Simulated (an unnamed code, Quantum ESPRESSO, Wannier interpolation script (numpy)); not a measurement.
# Turning the moments of 1 ML Co on Ir(001), 1 substrate layers

The moments of 1 ML Co on Ir(001), 1 substrate layers are set along different axes. Does the Hall vector follow them, and does its size change?

Main program and level: unnamed code; PBE, plane waves, spinors with spin–orbit coupling; Wannier interpolation.

### Step 1. The starting structure

The cell holds 2 atoms: 1 Ir and 1 Co. Cell: a = 2.709 Å, b = 2.709 Å, c = 15.765 Å, α = 90.0°, β = 90.0°, γ = 90.0°. pseudomorphic film on a typed substrate lattice, hard-sphere layer spacings, unrelaxed, 14 A of vacuum. Vacuum lies along c.

Structure file:

```cif
data_structure
_symmetry_space_group_name_H-M 'P 1'
_symmetry_Int_Tables_number 1
_cell_length_a 2.7091
_cell_length_b 2.7091
_cell_length_c 15.7647
_cell_angle_alpha 90.000
_cell_angle_beta 90.000
_cell_angle_gamma 90.000
_cell_volume 115.70
loop_
_atom_site_label
_atom_site_type_symbol
_atom_site_fract_x
_atom_site_fract_y
_atom_site_fract_z
_atom_site_occupancy
Ir1 Ir 0.00000 0.00000 0.44403 1
Co2 Co 0.50000 0.50000 0.55597 1
```

 

### Step 2. Self-consistent run, the unnamed code

Anomalous and spin Hall currents need spin–orbit coupling here, so the states are spinors from the start. The run fixes the density and the energy scale for the windows of the Wannier step. With the coupling on, the direction of the moments lowers the symmetry and decides which components may be finite. A path through the zone is solved too, as a test for the model.

Starting order: parallel moments, majority spin along (0.00, 0.00, 1.00).

The input, input.yaml:

```yaml
crystal:
  lattice:
    - [2.709068, 0.0, 0.0]
    - [0.0, 2.709068, 0.0]
    - [0.0, 0.0, 15.764674]
  atoms:
    - { symbol: Ir, position: [0.0, 0.0, 0.444031] }
    - { symbol: Co, position: [0.5, 0.5, 0.555969], spin: 2.0, spin_axis: [0.0, 0.0, 1.0] }
kpoints:
  mp_grid: { grid: [8, 8, 1] }
  band_path:
    path: [[0.0, 0.0, 0.0], [0.0, 0.5, 0.0], [0.5, 0.5, 0.0], [0.0, 0.0, 0.0]]
    npoints: 15
scf:
  occupations: { method: fermi_dirac, width: 0.05 }
  n_extra_bands: 20
  max_iter: 120
hamiltonian:
  xc: pbe
  pseudopotentials: { kind: nc_fr }
magnetization:
  noncollinear: true
  spin_orbit: true
basis:
  ecutwfc: 1040.0
output:
  write_bands: true
  eigenvalues: true
checkpoint:
  write: ck
```

Launch:

```console
> dft run input.yaml --threads 2 --pin off --max-ram 6144MiB --backend cpu --events-out ev --progress --plain --runs-dir out
```

Numbers of over 12 decimals in the logs are rounded to 6 here.

The program printed:

```text
Warning: basis.ecutwfc = 1040 eV is below the records' recommended 1306.14654 eV, and the density's cutoff is lower with it unless basis.ecutrho_ratio is high enough to keep the records' density cutoff: compare with a run at a higher cutoff
scf.n_extra_bands = 20 over 34 filled bands (N_el = 34.0): the run solves 54 bands
Engine: dft, aarch64-unknown-linux-gnu
Pseudopotentials: kind: nc_fr
[...]
k-point 0: bands = [... 30 lower, 0.1057, 0.1914, 0.9387, 1.2012, 1.2263, 1.6922, 1.7322, 1.8033, ... 16 higher]
  k-point 1: bands = [... 30 lower, 0.0718, 0.4656, 0.9317, 1.0779, 1.1373, 1.2421, 1.4147, 1.6448, ... 16 higher]
  k-point 2: bands = [... 30 lower, 0.0744, 0.3791, 0.6339, 1.0113, 1.1522, 1.3867, 1.4543, 1.8815, ... 16 higher]
  k-point 14: bands = [... 30 lower, 1.1055, 1.8016, 1.9275, 2.0457, 3.5671, 3.7129, 4.8944, 4.9651, ... 16 higher]
[key lines of the parts left out:]
SCF converged after 25 iterations
Magnetization: |M| = 2.2699 μB,  M = (+0.0000, +0.0000, +2.2699) μB
Free energy (F): -7300.297769 eV
Fermi energy:    1.250343 eV
```

It took 5.3 min on 2 threads of Arm Neoverse N1, shared host; peak memory 1.4 GiB.

This step gave:

```
Fermi energy  : 1.250 eV
magnetization : 2.270 μB
```

The run ends ferromagnetic, in the typed pattern.

The cutoff lies under the one recommended for these potentials, to save time; total energies need not be converged at it.

### Step 3. Overlaps and projections

The dense sums are done on a tight-binding model made from this coarse mesh. The frozen window covers the Fermi energy, where the model has to be best; the outer window reaches high to give the trial orbitals states to project on.

Trial orbitals: Ir 6s, Ir 6p, Ir 5d, Co 4s, Co 4p and Co 3d (36 spinor functions). The windows are counted from the Fermi energy of the run before: outer to 38.0 eV above it, frozen to 3.0 eV.

input.yaml, the sections that differ from step 2:

```yaml
kpoints:
  mp_grid: { grid: [8, 8, 1] }
checkpoint:
  read: ck
  post_process_only: true
output:
  wannier:
    kmesh: [5, 5, 1]
    projections:
      - { species: Ir, l: s, shell: 6 }
      - { species: Ir, l: p, shell: 6 }
      - { species: Ir, l: d, shell: 5 }
      - { species: Co, l: s, shell: 4 }
      - { species: Co, l: p, shell: 4 }
      - { species: Co, l: d, shell: 3 }
    seedname: w
    disentanglement: { window: [-6.72, 39.25], frozen_window: [-6.72, 4.25] }
# crystal, scf, hamiltonian, magnetization, basis: as in step 2
```

The program printed:

```text
[...]
Ir: the file doesn't list 6p, so it is added from the neutral free atom
Co: the file doesn't list 4p, so it is added from the neutral free atom
[...]
Crystal: 2 atoms, lattice volume = 115.698 Å³
Basis set: ecut = 1040 eV, 8787 PW (Γ)
Bands: 54, of which v1, the nominal top of the filled ones, is band 34 counted from 1 (33 counted from 0)
Symmetry: 4 space group operations + 4 with time reversal
[...]
--- Band table (eV; the first three rows and the last of 15) ---
  k-point 0: bands = [... 30 lower, 0.1057, 0.1914, 0.9387, 1.2012, 1.2263, 1.6922, 1.7322, 1.8033, ... 16 higher]
  k-point 1: bands = [... 30 lower, 0.0718, 0.4656, 0.9317, 1.0779, 1.1373, 1.2421, 1.4147, 1.6448, ... 16 higher]
  k-point 2: bands = [... 30 lower, 0.0744, 0.3791, 0.6339, 1.0113, 1.1522, 1.3867, 1.4543, 1.8815, ... 16 higher]
  k-point 14: bands = [... 30 lower, 1.1055, 1.8016, 1.9275, 2.0457, 3.5671, 3.7129, 4.8944, 4.9651, ... 16 higher]
[key lines of the parts left out:]
Magnetization: |M| = 2.2699 μB,  M = (+0.0000, +0.0000, +2.2699) μB
Free energy (F): -7300.297769 eV
Fermi energy:    1.250343 eV
```

Run time: 14 min. Hardware: 2 threads; peak memory 2.3 GiB.

The run wrote the overlaps, projections and energies for the next step.

### Step 4. Sums over the zone

The Berry curvature peaks sharply where spin–orbit coupling splits states near the Fermi energy, so the sum is repeated on finer meshes, and a temperature smooths the occupation step.

A script picks the subspace from the projections, lowers the spread by a short descent, and takes spin and orbital operators from the orthonormalised projections. Pairs of states closer than 0.02 eV are damped in the spin and orbital sums (the key broadening serves the optics alone). Meshes are rounded to multiples of the Wannier mesh, and the results are averaged over the point group, which imposes its zeros and equalities. The tops of the windows are set anew from the energies on the Wannier mesh. The cell holds 15.8 Å along the normal, vacuum included. Logs give S/cm of that cell; tables and results give the sheet's conductance, and components with a current or field along the normal have no meaning. The axis is that of the majority spin, which the programs print as a positive magnetization.

The input, berry.in:

```
seed = w
model = projections
fermi_energy = 1.25034
temperature = 300
threads = 2
electrons = 18
moments = 0.000 0.000 0.304  -0.000 -0.000 1.837
meshes = 60 60 1  130 130 1  195 195 1
reduce_mesh = true
outer_window = -6.72 39.17
frozen_window = -6.72 4.25
subspace_iterations = 15
spread_steps = 150
start = atomic
broadening = 0.05
plane = -0.5 -0.5 -0.0  1 0 0  0 1 0
plane_points = 61
node_window = 0.2
node_mesh = 14
tight_binding_limit = true
bands_file = bands.tsv
path = 0 0 0  0 0.5 0  0.5 0.5 0  0 0 0
check_window = 1.5
```

Launch:

```console
> python berry.py berry.in
```

The program printed:

```text
Wannier interpolation of Berry-phase quantities

 bands 163, functions 36, k-points 25 (5 5 1), neighbours 6
 states in the outer window: 132 to 146; frozen: 22 to 26
 subspace: Omega_I = 28.1227 A^2 after 15 iterations; least singular value of the projections 9.03e-02; spread descent 60 steps; share on the trial orbitals 0.9636
 total spread 38.9137 A^2
   n      centre (A)                     spread (A^2)
   1    0.0000    0.0000    7.6574     1.2725
   2    0.0000    0.0000    7.6671     1.2846
   3    0.0000    0.0000    5.8241     1.2300
   4    0.0000    0.0000    5.8226     1.2562
   5    0.0000    0.0000    6.5556     1.5671
   6    0.0000    0.0000    6.5604     1.5798
[...]
sums are averaged over 8 operations of the point group (4 with time reversal)
 Fermi level of the model for 18 electrons at 300 K: 1.2226 eV (-28 meV from the typed one)

 bands on the path within 1.5 eV of the Fermi level: miss against the run's own, r.m.s. 9.2 meV, largest 78 meV (908 levels)
 model ready after 14 s

 anomalous Hall conductivity at the Fermi level (S/cm)
   mesh            T = 0: yz          zx          xy    |  T: yz          zx          xy       seconds   points summed
   60   60    1          0.0         0.0       -56.1  |         0.0         0.0      -305.5       9.2      3600
  130  130    1          0.0         0.0       -65.0  |         0.0         0.0      -319.9       6.8      2625
  195  195    1          0.0         0.0       -59.2  |         0.0         0.0      -326.8      13.5      5250
 mesh 60 60 1: spin Hall z:xy x:yz y:zx      22.6      12.1     -14.4; orbital     985.3    -255.2     618.3; Nernst   0.000   0.000   0.285
 mesh 130 130 1: spin Hall z:xy x:yz y:zx      14.3      13.0     -16.2; orbital     983.8    -253.8     624.6; Nernst   0.000   0.000   0.538
 mesh 195 195 1: spin Hall z:xy x:yz y:zx      15.3      13.0     -15.4; orbital     984.3    -253.9     621.7; Nernst   0.000   0.000   0.539
 without the off-diagonal position elements, mesh 130 130 1, at T:         0.0         0.0      -314.9
 largest part removed by the averaging on the shifted mesh 60 60 1 (noise of model and mesh): ahc 0, shc 35, ohc 154

 at the Fermi level, T = 300 K: states below 18.000, density of states 2.833 /eV a cell
 anomalous Nernst conductivity yz zx xy (A/(m K)):     0.000     0.000     0.539
 plasma energies xx yy zz (eV):    3.071    3.071    0.000
 spin moment of the model (muB):    0.000    0.000    2.445
 orbital moment about the atoms (muB):   0.0000   0.0000   0.1467
 spin Hall conductivity ((hbar/e) S/cm); rows current, columns field
   x         0.0        0.0        0.0
             0.0        0.0       13.0
             0.0       15.4        0.0
   y         0.0        0.0      -13.0
             0.0        0.0        0.0
           -15.4        0.0        0.0
   z         0.0       15.3        0.0
           -15.3        0.0        0.0
             0.0        0.0        0.0
 orbital (atom-centred) Hall conductivity ((hbar/e) S/cm); rows current, columns field
   x         0.0        0.0        0.0
             0.0        0.0     -253.9
             0.0     -621.7        0.0
   y         0.0        0.0      253.9
             0.0        0.0        0.0
           621.7        0.0        0.0
   z         0.0      984.3        0.0
          -984.3        0.0        0.0
             0.0        0.0        0.0
 Berry curvature dipole D_ab:   0.0000   0.0144   0.0000  -0.0144   0.0000   0.0000   0.0000   0.0000   0.0000

[...]
curvature map on 61 x 61 points: largest |Omega| x y z (A^2)       28.3       28.3      660.8

 touching points of neighbouring bands within 0.2 eV: 0 found (1 s; the search isn't exhaustive)
    k (fractional)              lower band  E-EF (eV)  Chern number

 done after 55 s
```

Wall time 56 s (2 threads); peak memory 0.35 GiB; 93 s of CPU time.

The model's spin moment lies too far from the self-consistent one (limit: 5 % plus 0.06 μB), so its sums are not taken as properties.

This step gave:

| Item | Value |
| --- | --- |
| least singular value of the projections | 0.09030 |
| miss along the path near the Fermi energy, r.m.s. | 0.009214 eV |
| miss along the path near the Fermi energy, largest | 0.07820 eV |

### Step 5. Self-consistent run, the unnamed code

The moments are set along another axis, and the chain is run anew.

Starting order: parallel moments, majority spin along (1.00, 0.00, 0.00).

input.yaml, the sections that differ from step 3:

```yaml
crystal:
  lattice:
    - [2.709068, 0.0, 0.0]
    - [0.0, 2.709068, 0.0]
    - [0.0, 0.0, 15.764674]
  atoms:
    - { symbol: Ir, position: [0.0, 0.0, 0.444031] }
    - { symbol: Co, position: [0.5, 0.5, 0.555969], spin: 2.0, spin_axis: [1.0, 0.0, 0.0] }
kpoints:
  mp_grid: { grid: [8, 8, 1] }
  band_path:
    path: [[0.0, 0.0, 0.0], [0.0, 0.5, 0.0], [0.5, 0.5, 0.0], [0.0, 0.0, 0.0]]
    npoints: 15
output:
  write_bands: true
  eigenvalues: true
checkpoint:
  write: ck
# scf, hamiltonian, magnetization, basis: as in step 3
```

Launch:

```console
> dft run input.yaml --threads 2 --pin off --max-ram 6144MiB --backend cpu --events-out ev --progress --plain --runs-dir out
```

The program printed:

```text
[...]
Crystal: 2 atoms, lattice volume = 115.698 Å³
Basis set: ecut = 1040 eV, 8787 PW (Γ)
Bands: 54, of which v1, the nominal top of the filled ones, is band 34 counted from 1 (33 counted from 0)
Symmetry: 2 space group operations + 2 with time reversal
[...]
k-points: 40 of 64
[...]
k-point 0: bands = [... 30 lower, 0.1425, 0.3016, 1.0127, 1.0959, 1.2191, 1.6062, 1.7681, 1.9520, ... 16 higher]
  k-point 1: bands = [... 30 lower, 0.1744, 0.5548, 0.8601, 1.1297, 1.1331, 1.1531, 1.3287, 1.7511, ... 16 higher]
  k-point 2: bands = [... 30 lower, 0.1886, 0.4602, 0.5003, 1.0029, 1.1597, 1.2504, 1.5165, 1.9076, ... 16 higher]
  k-point 39: bands = [... 30 lower, 0.1748, 0.6393, 0.8083, 0.9382, 1.5335, 2.0062, 2.6547, 3.2435, ... 16 higher]
[key lines of the parts left out:]
SCF converged after 26 iterations
Magnetization: |M| = 2.3548 μB,  M = (+2.3548, +0.0000, +0.0000) μB
Free energy (F): -7300.295692 eV
Fermi energy:    1.239896 eV
```

Run time: 11 min. Hardware: 2 threads; peak memory 1.7 GiB.

Read from the output:

- Fermi energy: 1.240 eV
- magnetization: 2.355 μB

The run ends ferromagnetic, in the typed pattern.

### Step 6. The Wannier set

The Wannier step is made anew for this run.

Trial orbitals: Ir 6s, Ir 6p, Ir 5d, Co 4s, Co 4p and Co 3d (36 spinor functions). The windows are counted from the Fermi energy of the run before: outer to 38.0 eV above it, frozen to 3.0 eV.

input.yaml, the sections that differ from step 5:

```yaml
kpoints:
  mp_grid: { grid: [8, 8, 1] }
checkpoint:
  read: ck
  post_process_only: true
output:
  wannier:
    kmesh: [5, 5, 1]
    projections:
      - { species: Ir, l: s, shell: 6 }
      - { species: Ir, l: p, shell: 6 }
      - { species: Ir, l: d, shell: 5 }
      - { species: Co, l: s, shell: 4 }
      - { species: Co, l: p, shell: 4 }
      - { species: Co, l: d, shell: 3 }
    seedname: w
    disentanglement:
      window: [-6.73, 39.24]
      frozen_window: [-6.73, 4.24]
      conv_tol: 1.0e-07
      mix: 1.0
    minimise: true
    conv_tol: 1.0e-05
    max_iter: 1500
    write_tb: true
    ahc: { kmesh: [20, 20, 1], sigma_tolerance_s_per_cm: 25.0 }
# crystal, scf, hamiltonian, magnetization, basis: as in step 5
```

The program printed:

```text
Warning: basis.ecutwfc = 1040 eV is below the records' recommended 1306.14654 eV, and the density's cutoff is lower with it unless basis.ecutrho_ratio is high enough to keep the records' density cutoff: compare with a run at a higher cutoff
Ir: the file doesn't list 6p, so it is added from the neutral free atom
Co: the file doesn't list 4p, so it is added from the neutral free atom
[...]
--- Band table (eV; the first three rows and the last of 40) ---
  k-point 0: bands = [... 30 lower, 0.1425, 0.3016, 1.0127, 1.0959, 1.2191, 1.6062, 1.7681, 1.9520, ... 16 higher]
  k-point 1: bands = [... 30 lower, 0.1744, 0.5548, 0.8601, 1.1297, 1.1331, 1.1531, 1.3287, 1.7511, ... 16 higher]
  k-point 2: bands = [... 30 lower, 0.1886, 0.4602, 0.5003, 1.0029, 1.1597, 1.2504, 1.5165, 1.9076, ... 16 higher]
  k-point 39: bands = [... 30 lower, 0.1748, 0.6393, 0.8083, 0.9382, 1.5335, 2.0062, 2.6547, 3.2435, ... 16 higher]
[key lines of the parts left out:]
Magnetization: |M| = 2.3548 μB,  M = (+2.3548, -0.0000, -0.0000) μB
Free energy (F): -7300.295692 eV
Fermi energy:    1.239896 eV
```

The job ended after 28 min (2 threads; peak memory 2.9 GiB).

The run was cut off at its time limit.

The step ended without the program's own results, at its time limit. The overlaps were written before that, so the next step builds its model from them.

### Step 7. Interpolation on dense meshes

The script again builds its own model from the overlaps and sums it.

The input, berry.in:

```
seed = w
model = projections
fermi_energy = 1.23990
temperature = 300
threads = 2
electrons = 18
moments = 0.348 0.000 0.000  1.858 0.000 -0.000
meshes = 45 45 1  95 95 1  145 145 1
reduce_mesh = true
outer_window = -6.73 39.16
frozen_window = -6.73 4.24
subspace_iterations = 15
spread_steps = 150
start = atomic
broadening = 0.1
plane = -0.5 -0.5 -0.0  1 0 0  0 1 0
plane_points = 61
node_window = 0.2
node_mesh = 14
tight_binding_limit = true
bands_file = bands.tsv
path = 0 0 0  0 0.5 0  0.5 0.5 0  0 0 0
check_window = 1.5
```

Launch:

```console
> python berry.py berry.in
```

The program printed:

```text
Wannier interpolation of Berry-phase quantities

 bands 163, functions 36, k-points 25 (5 5 1), neighbours 6
 states in the outer window: 132 to 146; frozen: 22 to 26
 subspace: Omega_I = 28.1750 A^2 after 15 iterations; least singular value of the projections 9.03e-02; spread descent 150 steps; share on the trial orbitals 0.9639
 total spread 36.1466 A^2
   n      centre (A)                     spread (A^2)
   1    0.5047   -0.3734    7.2329     1.1915
   2   -0.5274    0.3246    7.2649     1.2160
   3    0.2504   -0.1361    6.0109     1.2761
   4   -0.2708    0.1092    6.0047     1.2780
   5   -0.3646   -0.1995    6.5444     1.2141
   6    0.4124    0.1363    6.4742     1.2598
[...]
sums are averaged over 4 operations of the point group (2 with time reversal)
 Fermi level of the model for 18 electrons at 300 K: 1.2172 eV (-23 meV from the typed one)

 bands on the path within 1.5 eV of the Fermi level: miss against the run's own, r.m.s. 10.4 meV, largest 86 meV (914 levels)
 model ready after 22 s

 anomalous Hall conductivity at the Fermi level (S/cm)
   mesh            T = 0: yz          zx          xy    |  T: yz          zx          xy       seconds   points summed
   45   45    1         -2.5         0.0         0.0  |         7.7         0.0         0.0       5.3      2025
   95   95    1          4.3         0.0         0.0  |         9.6         0.0         0.0      12.2      4750
  145  145    1          5.4         0.0         0.0  |         9.6         0.0         0.0      27.4     10875
 mesh 45 45 1: spin Hall z:xy x:yz y:zx    -287.2      23.2      54.9; orbital     902.0    -248.1     476.6; Nernst  -0.025   0.000   0.000
 mesh 95 95 1: spin Hall z:xy x:yz y:zx    -285.3      23.0      60.1; orbital     906.3    -246.9     462.4; Nernst  -0.035   0.000   0.000
 mesh 145 145 1: spin Hall z:xy x:yz y:zx    -290.3      23.0      60.7; orbital     900.9    -247.0     464.4; Nernst  -0.031   0.000   0.000
 without the off-diagonal position elements, mesh 95 95 1, at T:         8.7         0.0         0.0
 largest part removed by the averaging on the shifted mesh 45 45 1 (noise of model and mesh): ahc 22, shc 30, ohc 108

 at the Fermi level, T = 300 K: states below 18.000, density of states 2.786 /eV a cell
 anomalous Nernst conductivity yz zx xy (A/(m K)):    -0.031     0.000     0.000
 plasma energies xx yy zz (eV):    3.199    3.210    0.000
 spin moment of the model (muB):    2.488    0.000    0.000
 orbital moment about the atoms (muB):   0.1790   0.0000   0.0000
 spin Hall conductivity ((hbar/e) S/cm); rows current, columns field
   x         0.0        0.0        0.0
             0.0        0.0       23.0
             0.0      -32.3        0.0
   y         0.0        0.0      -18.7
             0.0        0.0        0.0
            60.7        0.0        0.0
   z         0.0     -290.3        0.0
            19.8        0.0        0.0
             0.0        0.0        0.0
 orbital (atom-centred) Hall conductivity ((hbar/e) S/cm); rows current, columns field
   x         0.0        0.0        0.0
             0.0        0.0     -247.0
             0.0     -751.8        0.0
   y         0.0        0.0      221.6
             0.0        0.0        0.0
           464.4        0.0        0.0
   z         0.0      900.9        0.0
          -602.7        0.0        0.0
             0.0        0.0        0.0
 Berry curvature dipole D_ab:   0.0000   0.0022   0.0000   0.0007   0.0000   0.0000   0.0000   0.0000   0.0000

[...]
curvature map on 61 x 61 points: largest |Omega| x y z (A^2)       32.6       30.2     1215.5

 touching points of neighbouring bands within 0.2 eV: 0 found (1 s; the search isn't exhaustive)
    k (fractional)              lower band  E-EF (eV)  Chern number

 done after 81 s
```

Wall time 82 s (2 threads); peak memory 0.35 GiB.

Counting electrons on the dense mesh moves the Fermi energy by -23 meV from the typed one; the mesh and smearing of the self-consistent run and the miss of the model all enter. All sums of the script use the moved value.

The model follows the run's bands within 1.5 eV of the Fermi energy to 10 meV r.m.s. and 86 meV at worst, inside the 50 and 400 meV that were set as limits.

The magnetic point group allows no Hall current in the plane, so the Hall and Nernst sums vanish at every filling.

### Step 8. Results

```yaml
comparison: none obtained
```

**Reading.** Fewer than two runs gave values that stand (spin along (0.00, 0.00, 1.00): the model's moment is off), so the series gives no comparison.

[Logs and program files are shortened in this print: banners, set-up blocks, solver, clock and traceback lines can be left out without a mark of their own.]

[Logs are printed without paths, hosts, clocks, repeated set-up lines and the standing remarks that a program may print on its own settings, such as how far it seeks lower states.]

[Hosts, paths, dates, database ids (printed as entryN), source tags and the programs' standing remarks are cut or masked in the printed files.]

[Where a cell is said to come from a database of computed structures, the database is the Materials Project.]

[Lattice constants of own cells that a recipe calls measured were typed without a cited source.]

[This study's Quantum ESPRESSO runs used version 7.5.]
